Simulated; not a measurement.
# Cl-SiC-Cl chair monolayer: gap against applied field, fitted and tested on a withheld row

System: Cl-SiC-Cl chair monolayer, 2 Cl, 1 C and 1 Si in the cell. Cell as run: a = 3.250, b = 3.250, c = 22.419 Å, angles 90.0, 90.0, 120.0°, 4 atoms. From the study “Cl-SiC-Cl chair monolayer in a perpendicular field”.

Method: plane-wave DFT, PBE-D3(BJ), built-in PAW; response to a field along the normal, atoms held. Semilocal functionals give gaps that are too small, and excitons are not included.

The smaller of the gaps on the path and on the k-mesh, counted as 0 under 0.03 eV.

Results; the value marked ? is withheld:

| applied field (V/Å) | gap (eV) |
| --- | --- |
| -0.25 | 2.2301 |
| -0.03 | 2.2374 |
| 0 | 2.2379 |
| 0.03 | 2.2382 |
| 0.15 | ? |
| 0.25 | 2.2357 |

Fit the rows given and predict the gap at applied field = 0.15 V/Å.

**Law.** A field shifts band edges to first order where they sit on different layers and to second order through mixing, so the gap is fitted as a parabola in the field. In symbols, E_g = c0 + c1 F + c2 F², with gap in eV.

**Fit.** Least squares on 5 rows gives c0 = 2.23788, c1 = 0.01123 and c2 = -0.079702.

| applied field (V/Å) | computed | fit | computed − fit |
| --- | --- | --- | --- |
| -0.25 | 2.2301 | 2.23009 | 0.00001 |
| -0.03 | 2.2374 | 2.23747 | -0.00007 |
| 0 | 2.2379 | 2.23788 | 0.00002 |
| 0.03 | 2.2382 | 2.23815 | 0.00005 |
| 0.25 | 2.2357 | 2.23571 | -0.00001 |

The linear term is 0.0112 eV per V/Å and the quadratic one -0.0797 eV per (V/Å)².

**Prediction.** At applied field = 0.15 V/Å the law predicts 2.23777 eV. The computed value is 2.2380 eV, 0.00023 above the prediction (under 0.1 % of it). The row lies between fitted rows, so this is an interpolation. The miss is 5.5 times the rms residual of the fit, 0.00004.

So the prediction fails: the law follows the fitted rows but not this one.

Wall times in the study that this comes from, which may hold more runs than are used here (PBE-D3(BJ), SiCCl2, 4 atoms, k-mesh 18×18×1, cutoff 420 eV), all on 2 threads of Intel Xeon Platinum 8488C (Sapphire Rapids), shared host:

| run | runs | wall time |
| --- | --- | --- |
| SCF, bands and DOS | 2 | 37 to 39 s each |
| SCF and bands | 4 | 11 to 13 s each |

[Hosts, paths, dates, database ids (printed as entryN), source tags and the programs' standing remarks are cut or masked in the printed files.]

[Maps of the electrostatic potential energy from the program leave out the sawtooth potential of an applied field or a dipole correction, so their vacuum need not be flat; planar profiles and work functions include it.]
